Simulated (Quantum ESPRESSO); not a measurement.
## MgO (P6_3mc): cell and dielectric tensors by ph.x

Aim: the relaxed cell of MgO (P6_3mc) and its electronic and static dielectric tensors, which screen a charged defect from its periodic copies.

Calculated with Quantum ESPRESSO 7.5; Quantum ESPRESSO plane-wave DFT, PBEsol, GBRV 1.5 PBEsol potentials.

The structure was built from a prototype and need not be the compound's stable phase.

### 1. Starting point

Symmetry: P6_3mc, No. 186, hexagonal system. The conventional cell has a = 3.302 Å, b = 3.302 Å, c = 5.025 Å, α = 90.00°, β = 90.00°, γ = 120.00°. Nearest to Mg lie 4 O at 1.98 to 1.99 Å. O has 4 Mg at 1.98 to 1.99 Å nearest. Farther neighbours and most contacts between anions are not listed.

### 2. Relaxing cell and atoms

Linear response needs a structure at rest, so cell and atoms are relaxed first, and a last SCF run takes the basis of the final cell.

The input, pw.in:

```
&CONTROL
  calculation = 'vc-relax'
  prefix = 'pwscf'
  outdir = './tmp'
  pseudo_dir = './pseudo'
  tprnfor = .true.
  tstress = .true.
  disk_io = 'low'
  nstep = 70
  forc_conv_thr = 0.00019
  etot_conv_thr = 0.0001
/
&SYSTEM
  ibrav = 0
  nat = 4
  ntyp = 2
  ecutwfc = 40
  ecutrho = 324
  nbnd = 20
  occupations = 'fixed'
/
&ELECTRONS
  conv_thr = 4d-09
  electron_maxstep = 100
  mixing_beta = 0.5
/
&IONS
  ion_dynamics = 'bfgs'
/
&CELL
  press_conv_thr = 0.3
/
ATOMIC_SPECIES
Mg    24.3050 mg_pbesol_v1.4.uspp.F.UPF
O     15.9990 o_pbesol_v1.2.uspp.F.UPF
CELL_PARAMETERS angstrom
   3.3019392000    0.0000000000    0.0000000000
  -1.6509696000    2.8595632000    0.0000000000
   0.0000000000    0.0000000000    5.0248230000
ATOMIC_POSITIONS crystal
Mg     0.6666666700    0.3333333300    0.4896461000
Mg     0.3333333300    0.6666666700    0.9896461000
O      0.3333333300    0.6666666700    0.3863539000
O      0.6666666700    0.3333333300    0.8863539000
K_POINTS automatic
9 9 5 0 0 0
```

Launch:

```console
> OMP_NUM_THREADS=1 mpirun -n 4 pw.x -nk 4 -in pw.in > pw.out
```

Log:

```text
[shortened: banners, details of potentials and solvers, and blank lines are left out]
     Message from routine setup:
     using ibrav=0 with symmetry is DISCOURAGED, use correct ibrav instead
     K-points division:     npool     =       4
     G-vector sticks info
     bravais-lattice index     =            0
     lattice parameter (alat)  =       6.2398  a.u.
     unit-cell volume          =     320.1741 (a.u.)^3
     number of atoms/cell      =            4
     number of atomic types    =            2
     number of electrons       =        32.00
     number of Kohn-Sham states=           20
     kinetic-energy cutoff     =      40.0000  Ry
     charge density cutoff     =     324.0000  Ry
     scf convergence threshold =      4.0E-09
     mixing beta               =       0.5000
     number of iterations used =            8  plain     mixing
     energy convergence thresh.=      1.0E-04
     force convergence thresh. =      1.9E-04
     press convergence thresh. =      3.0E-01
     Exchange-correlation= SLA  PW   PSX  PSC
                           (   1   4  10   8   0   0   0)
     nstep                     =           70
     crystal axes: (cart. coord. in units of alat)
               a(1) = (   1.000000   0.000000   0.000000 )
               a(2) = (  -0.500000   0.866025   0.000000 )
               a(3) = (   0.000000   0.000000   1.521779 )
     PseudoPot. # 1 for Mg read from file:
     mg_pbesol_v1.4.uspp.F.UPF
     Pseudo is Ultrasoft, Zval = 10.0
[...]
PseudoPot. # 2 for O  read from file:
     o_pbesol_v1.2.uspp.F.UPF
     Pseudo is Ultrasoft + core correction, Zval =  6.0
[...]
atomic species   valence    mass     pseudopotential
     Mg               10.00    24.30500     Mg( 1.00)
     O                 6.00    15.99900     O ( 1.00)
     12 Sym. Ops. (no inversion) found ( 6 have fractional translation)
     site n.     atom                  positions (alat units)
         1        Mg     tau(   1) = (   0.5000000   0.2886751   0.7451333  )
         2        Mg     tau(   2) = (  -0.0000000   0.5773503   1.5060230  )
[...]
number of k points=    36
                       cart. coord. in units 2pi/alat
        k(    1) = (   0.0000000   0.0000000   0.0000000), wk =   0.0049383
        k(    2) = (   0.0000000   0.0000000   0.1314251), wk =   0.0098765
[...]
Dense  grid:    31477 G-vectors     FFT dimensions: (  36,  36,  60)
     Smooth grid:    10983 G-vectors     FFT dimensions: (  25,  25,  40)
     starting charge      31.3995, renormalised to      32.0000
     Self-consistent Calculation
     iteration #  1     ecut=    40.00 Ry     beta= 0.50
     total energy              =    -314.90564620 Ry
     estimated scf accuracy    <       0.87566985 Ry
     iteration #  2     ecut=    40.00 Ry     beta= 0.50
[...]
total energy              =    -315.17657236 Ry
     estimated scf accuracy    <          7.2E-09 Ry
     iteration #  9     ecut=    40.00 Ry     beta= 0.50
[...]
k = 0.0000 0.0000 0.0000 (  1387 PWs)   bands (ev):
   -66.8191 -66.8147 -33.8386 -33.7902 -33.7879 -33.7879 -33.7794 -33.7794
   -11.4871 -10.6653   1.3304   3.8952   3.8952   4.2184   4.2184   4.6120
[...]
k = 0.0000 0.0000 0.1314 (  1375 PWs)   bands (ev):
   -66.8187 -66.8152 -33.8340 -33.7949 -33.7870 -33.7870 -33.7802 -33.7802
   -11.4133 -10.7490   1.5457   3.9249   3.9249   4.0709   4.1863   4.1863
[...]
[... the bands of further k-points are left out ...]
     highest occupied, lowest unoccupied level (ev):     4.6120    7.9975
!    total energy              =    -315.17657236 Ry
     estimated scf accuracy    <          8.4E-11 Ry
[...]
convergence has been achieved in   9 iterations
     Forces acting on atoms (cartesian axes, Ry/au):
     atom    1 type  1   force =     0.00000000    0.00000000   -0.00006198
     atom    2 type  1   force =     0.00000000    0.00000000   -0.00006198
[...]
Total force =     0.000124     Total SCF correction =     0.000015
[...]
total   stress  (Ry/bohr**3)                   (kbar)     P=        0.26
   0.00000169   0.00000000  -0.00000000            0.25        0.00       -0.00
   0.00000000   0.00000169  -0.00000000            0.00        0.25       -0.00
[...]
bfgs converged in   1 scf cycles and   0 bfgs steps
[...]
End of BFGS Geometry Optimization
     Final enthalpy           =    -315.1765723582 Ry
[...]
new unit-cell volume =    320.17406 a.u.^3 (    47.44490 Ang^3 )
[...]
CELL_PARAMETERS (angstrom)
   3.301939200   0.000000000   0.000000000
  -1.650969600   2.859563200   0.000000000
[...]
ATOMIC_POSITIONS (crystal)
Mg               0.6666666700        0.3333333300        0.4896461000
Mg               0.3333333300        0.6666666700        0.9896461000
[...]
Self-consistent Calculation
     iteration #  1     ecut=    40.00 Ry     beta= 0.50
     total energy              =    -314.90980095 Ry
     estimated scf accuracy    <       0.87083489 Ry
     iteration #  2     ecut=    40.00 Ry     beta= 0.50
[...]
total energy              =    -315.17657233 Ry
     estimated scf accuracy    <       0.00000010 Ry
     iteration #  8     ecut=    40.00 Ry     beta= 0.50
     End of self-consistent calculation
          k = 0.0000 0.0000 0.0000 (  1387 PWs)   bands (ev):
   -66.8193 -66.8150 -33.8388 -33.7904 -33.7881 -33.7881 -33.7796 -33.7796
   -11.4869 -10.6651   1.3305   3.8954   3.8954   4.2185   4.2185   4.6121
[...]
k = 0.0000 0.0000 0.1314 (  1375 PWs)   bands (ev):
   -66.8189 -66.8154 -33.8342 -33.7951 -33.7873 -33.7873 -33.7804 -33.7804
   -11.4131 -10.7489   1.5458   3.9250   3.9250   4.0710   4.1864   4.1864
[...]
[... the bands of further k-points are left out ...]
     highest occupied, lowest unoccupied level (ev):     4.6121    7.9975
!    total energy              =    -315.17657236 Ry
     estimated scf accuracy    <          3.1E-09 Ry
     The total energy is the sum of the following terms:
     one-electron contribution =    -213.14050321 Ry
     hartree contribution      =     112.79194644 Ry
     xc contribution           =     -48.05638643 Ry
     ewald contribution        =    -166.77162916 Ry
     convergence has been achieved in   8 iterations
     Forces acting on atoms (cartesian axes, Ry/au):
     atom    1 type  1   force =     0.00000000    0.00000000   -0.00008510
     atom    2 type  1   force =     0.00000000    0.00000000   -0.00008510
[...]
Total force =     0.000170     Total SCF correction =     0.000079
     SCF correction compared to forces is large: reduce conv_thr to get better values
          total   stress  (Ry/bohr**3)                   (kbar)     P=        0.37
   0.00000249  -0.00000000   0.00000000            0.37       -0.00        0.00
   0.00000000   0.00000249   0.00000000            0.00        0.37        0.00
[...]
JOB DONE.
```

Elapsed: 9.9 s, on 4 MPI ranks of Arm Neoverse V1, shared host; peak memory 0.37 GiB; 39 s of CPU time.

The volume goes from 47.44 to 47.44 Å³, a change of 0.0 %.

### 3. Response to a field and to displacements

After an SCF run on the relaxed cell, ph.x solves the response to a uniform field (electronic tensor, Born charges) and to each displacement at the zone centre; dynmat.x imposes the sum rule and adds the polar modes' share, which gives the static tensor.

Changes to pw.in since step 2:

```diff
@@ -1,3 +1,3 @@
 &CONTROL
-  calculation = 'vc-relax'
+  calculation = 'scf'
   prefix = 'pwscf'
@@ -6,7 +6,3 @@
   tprnfor = .true.
-  tstress = .true.
   disk_io = 'low'
-  nstep = 70
-  forc_conv_thr = 0.00019
-  etot_conv_thr = 0.0001
 /
@@ -26,8 +22,2 @@
 /
-&IONS
-  ion_dynamics = 'bfgs'
-/
-&CELL
-  press_conv_thr = 0.3
-/
 ATOMIC_SPECIES
@@ -45,2 +35,2 @@
 K_POINTS automatic
-9 9 5 0 0 0
+8 8 6 0 0 0
```

The input, ph.in:

```
dielectric tensors
&INPUTPH
  prefix = 'pwscf'
  outdir = './tmp'
  tr2_ph = 1d-15
  epsil = .true.
  trans = .true.
  fildyn = 'dyn'
  alpha_mix(1) = 0.5
/
0.0 0.0 0.0
```

The input, dynmat.in:

```
&INPUT
  fildyn = 'dyn'
  asr = 'crystal'
  lperm = .true.
/
```

Launch:

```console
> OMP_NUM_THREADS=1 mpirun -n 4 pw.x -nk 4 -in pw.in > pw.out
> OMP_NUM_THREADS=1 mpirun -n 4 ph.x -nk 4 -in ph.in > ph.out
> OMP_NUM_THREADS=1 dynmat.x -in dynmat.in > dynmat.out
```

Log:

```text
[shortened: banners, details of potentials and solvers, and blank lines are left out]
[banner, memory and clock lines left out]
     ./tmp/pwscf.save/
     IMPORTANT: XC functional enforced from input :
     Exchange-correlation= PBESOL
                           (   1   4  10   8   0   0   0)
     Any further DFT definition will be discarded
     Please, verify this is what you really want
     G-vector sticks info
     Number and degeneracy of irreps per q-point
       N         xq(1)         xq(2)         xq(3)   N irreps
       1   0.000000000   0.000000000   0.000000000       8
        1   1   1   1   2   2   2   2
     Calculation of q =    0.0000000   0.0000000   0.0000000
     dielectric tensors
     bravais-lattice index     =            0
     lattice parameter (alat)  =       6.2398  a.u.
     unit-cell volume          =     320.1741 (a.u.)^3
     number of atoms/cell      =            4
     number of atomic types    =            2
     kinetic-energy cut-off    =      40.0000  Ry
     charge density cut-off    =     324.0000  Ry
     convergence threshold     =      1.0E-15
     beta                      =       0.5000
     number of iterations used =            4
     Exchange-correlation= PBESOL
                           (   1   4  10   8   0   0   0)
     crystal axes: (cart. coord. in units of alat)
               a(1) = (  1.0000  0.0000  0.0000 )
               a(2) = ( -0.5000  0.8660  0.0000 )
               a(3) = (  0.0000  0.0000  1.5218 )
     Atoms inside the unit cell:
     site n.  atom      mass           positions (alat units)
        1  Mg     24.3050   tau(    1) = (    0.50000    0.28868    0.74513  )
        2  Mg     24.3050   tau(    2) = (   -0.00000    0.57735    1.50602  )
        3  O      15.9990   tau(    3) = (   -0.00000    0.57735    0.58795  )
        4  O      15.9990   tau(    4) = (    0.50000    0.28868    1.34884  )
     Computing dynamical matrix for
                    q = (   0.0000000   0.0000000   0.0000000 )
     13 Sym.Ops. (with q -> -q+G )
     G cutoff =  319.5370  (  31477 G-vectors)     FFT grid: ( 36, 36, 60)
     G cutoff =  157.7960  (  10983 G-vectors)  smooth grid: ( 25, 25, 40)
     number of k points=    40
                       cart. coord. in units 2pi/alat
        k(    1) = (   0.0000000   0.0000000   0.0000000), wk =   0.0052083
[... left out ...]
     PseudoPot. # 1 for Mg read from file:
     mg_pbesol_v1.4.uspp.F.UPF
     Pseudo is Ultrasoft, Zval = 10.0
[...]
PseudoPot. # 2 for O  read from file:
     o_pbesol_v1.2.uspp.F.UPF
     Pseudo is Ultrasoft + core correction, Zval =  6.0
[...]
Mode symmetry, C_6v (6mm)  point group:
     Electric field:
     Dielectric constant
     Born effective charges as d Force / d E
     Atomic displacements:
     There are    8 irreducible representations
     Representation     1      1 modes -  To be done
     Representation     2      1 modes -  To be done
     Representation     3      1 modes -  To be done
     Representation     4      1 modes -  To be done
     Representation     5      2 modes -  To be done
     Representation     6      2 modes -  To be done
[... left out ...]
      Ex  (        1.80286       -0.00000       -0.00000 )
      Ey  (        0.00000        1.80286       -0.00000 )
      Ez  (       -0.00000       -0.00000        1.90748 )
           atom    2  Mg    Mean Z*:        1.83773
      Ex  (        1.80286        0.00000        0.00000 )
      Ey  (        0.00000        1.80286       -0.00000 )
      Ez  (        0.00000       -0.00000        1.90748 )
           atom    3  O     Mean Z*:       -1.83509
      Ex  (       -1.80034       -0.00000       -0.00000 )
      Ey  (       -0.00000       -1.80034       -0.00000 )
      Ez  (        0.00000        0.00000       -1.90458 )
           atom    4  O     Mean Z*:       -1.83509
      Ex  (       -1.80034       -0.00000        0.00000 )
      Ey  (        0.00000       -1.80034       -0.00000 )
      Ez  (        0.00000       -0.00000       -1.90458 )
          Effective charges Sum: Mean:        0.00529
              0.00503        0.00000        0.00000
[... left out ...]
          Effective charges (d Force / dE) in cartesian axis with asr applied:
           atom    1  Mg    Mean Z*:        1.83641
      E*x (        1.80160       -0.00000       -0.00000 )
      E*y (        0.00000        1.80160        0.00000 )
      E*z (       -0.00000       -0.00000        1.90603 )
           atom    2  Mg    Mean Z*:        1.83641
      E*x (        1.80160        0.00000        0.00000 )
      E*y (        0.00000        1.80160       -0.00000 )
      E*z (        0.00000        0.00000        1.90603 )
           atom    3  O     Mean Z*:       -1.83641
      E*x (       -1.80160       -0.00000       -0.00000 )
      E*y (       -0.00000       -1.80160       -0.00000 )
      E*z (        0.00000        0.00000       -1.90603 )
           atom    4  O     Mean Z*:       -1.83641
      E*x (       -1.80160        0.00000        0.00000 )
      E*y (        0.00000       -1.80160        0.00000 )
      E*z (        0.00000       -0.00000       -1.90603 )
     Representation #   1 mode #   1
     Self-consistent Calculation
[... left out ...]
     Self-consistent Calculation
[... left out ...]
     Self-consistent Calculation
[... left out ...]
          Dielectric constant in cartesian axis
          (       3.020688191      -0.000000000      -0.000000000 )
          (      -0.000000000       3.020688232       0.000000000 )
          (       0.000000000      -0.000000000       3.126101167 )
[... left out ...]
     freq (    1) =      -0.237855 [THz] =      -7.933982 [cm-1]
     freq (    2) =      -0.237855 [THz] =      -7.933982 [cm-1]
     freq (    3) =      -0.151641 [THz] =      -5.058201 [cm-1]
     freq (    4) =       5.700324 [THz] =     190.142344 [cm-1]
     freq (    5) =       5.700324 [THz] =     190.142346 [cm-1]
     freq (    6) =      12.914781 [THz] =     430.790736 [cm-1]
     freq (    7) =      12.960763 [THz] =     432.324531 [cm-1]
     freq (    8) =      15.487637 [THz] =     516.611968 [cm-1]
     freq (    9) =      15.487637 [THz] =     516.611973 [cm-1]
     freq (   10) =      15.529784 [THz] =     518.017850 [cm-1]
     freq (   11) =      15.572460 [THz] =     519.441354 [cm-1]
     freq (   12) =      15.572460 [THz] =     519.441360 [cm-1]
[... left out ...]
     freq (   1-   2) =         -7.9  [cm-1]   --> E_1             I+R
     freq (   3-   3) =         -5.1  [cm-1]   --> A_1             I+R
     freq (   4-   5) =        190.1  [cm-1]   --> E_2             R
     freq (   6-   6) =        430.8  [cm-1]   --> B_1
     freq (   7-   7) =        432.3  [cm-1]   --> A_1             I+R
     freq (   8-   9) =        516.6  [cm-1]   --> E_2             R
     freq (  10-  10) =        518.0  [cm-1]   --> B_1
     freq (  11-  12) =        519.4  [cm-1]   --> E_1             I+R
```

It took 3.5 min on 4 MPI ranks; peak memory 0.41 GiB; 14 min of CPU time.

dynmat.x ends with

```
# mode   [cm-1]    [THz]      IR
    1     -0.00   -0.0000    0.0000
    2      0.00    0.0000    0.0000
    3      0.00    0.0000    0.0000
    4    190.14    5.7003    0.0000
    5    190.14    5.7003    0.0000
    6    430.79   12.9148    0.0000
    7    432.35   12.9615   17.3748
    8    516.61   15.4876    0.0000
    9    516.61   15.4876    0.0000
   10    518.02   15.5298    0.0000
   11    519.48   15.5737   15.5230
   12    519.48   15.5737   15.5230

Electronic dielectric permittivity tensor (relative, adimensional)
         3.020688   -0.000000    0.000000
        -0.000000    3.020688   -0.000000
        -0.000000    0.000000    3.126101

 ... with zone-center polar mode contributions
         5.606496   -0.000000    0.000000
        -0.000000    5.606496    0.000000
         0.000000    0.000000    7.304543
```

Electronic dielectric tensor:

```
3.02 0.00 0.00
0.00 3.02 0.00
0.00 0.00 3.13
```

Static dielectric tensor:

```
5.61 0.00 0.00
0.00 5.61 0.00
0.00 0.00 7.30
```

Optical modes at the zone centre without the long-range field (cm⁻¹): 190, 190, 431, 432, 517, 517, 518, 519, 519.

### 4. Results

| Item | Value |
| --- | --- |
| electronic dielectric constant, mean | 3.06 |
| static dielectric constant, mean | 6.17 |
| lowest optical mode | 190 cm⁻¹ |
| highest optical mode without the long-range field | 519 cm⁻¹ |

The electrons alone screen by 3.06 on average and the ions raise this to 6.17, so the ions give 50 % of the static constant. The static tensor is anisotropic, from 5.61 to 7.30. All optical modes are real, so the cell is stable against zone-centre distortions; other wavevectors weren't tested. A semilocal functional tends to give too large an electronic constant, the mesh wasn't converged for it, and all is harmonic and at 0 K.

[Logs are printed without paths, hosts, clocks, repeated set-up lines and the standing remarks that a program may print on its own settings, such as how far it seeks lower states.]

[Hosts, paths, dates, database ids (printed as entryN), source tags and the programs' standing remarks are cut or masked in the printed files.]
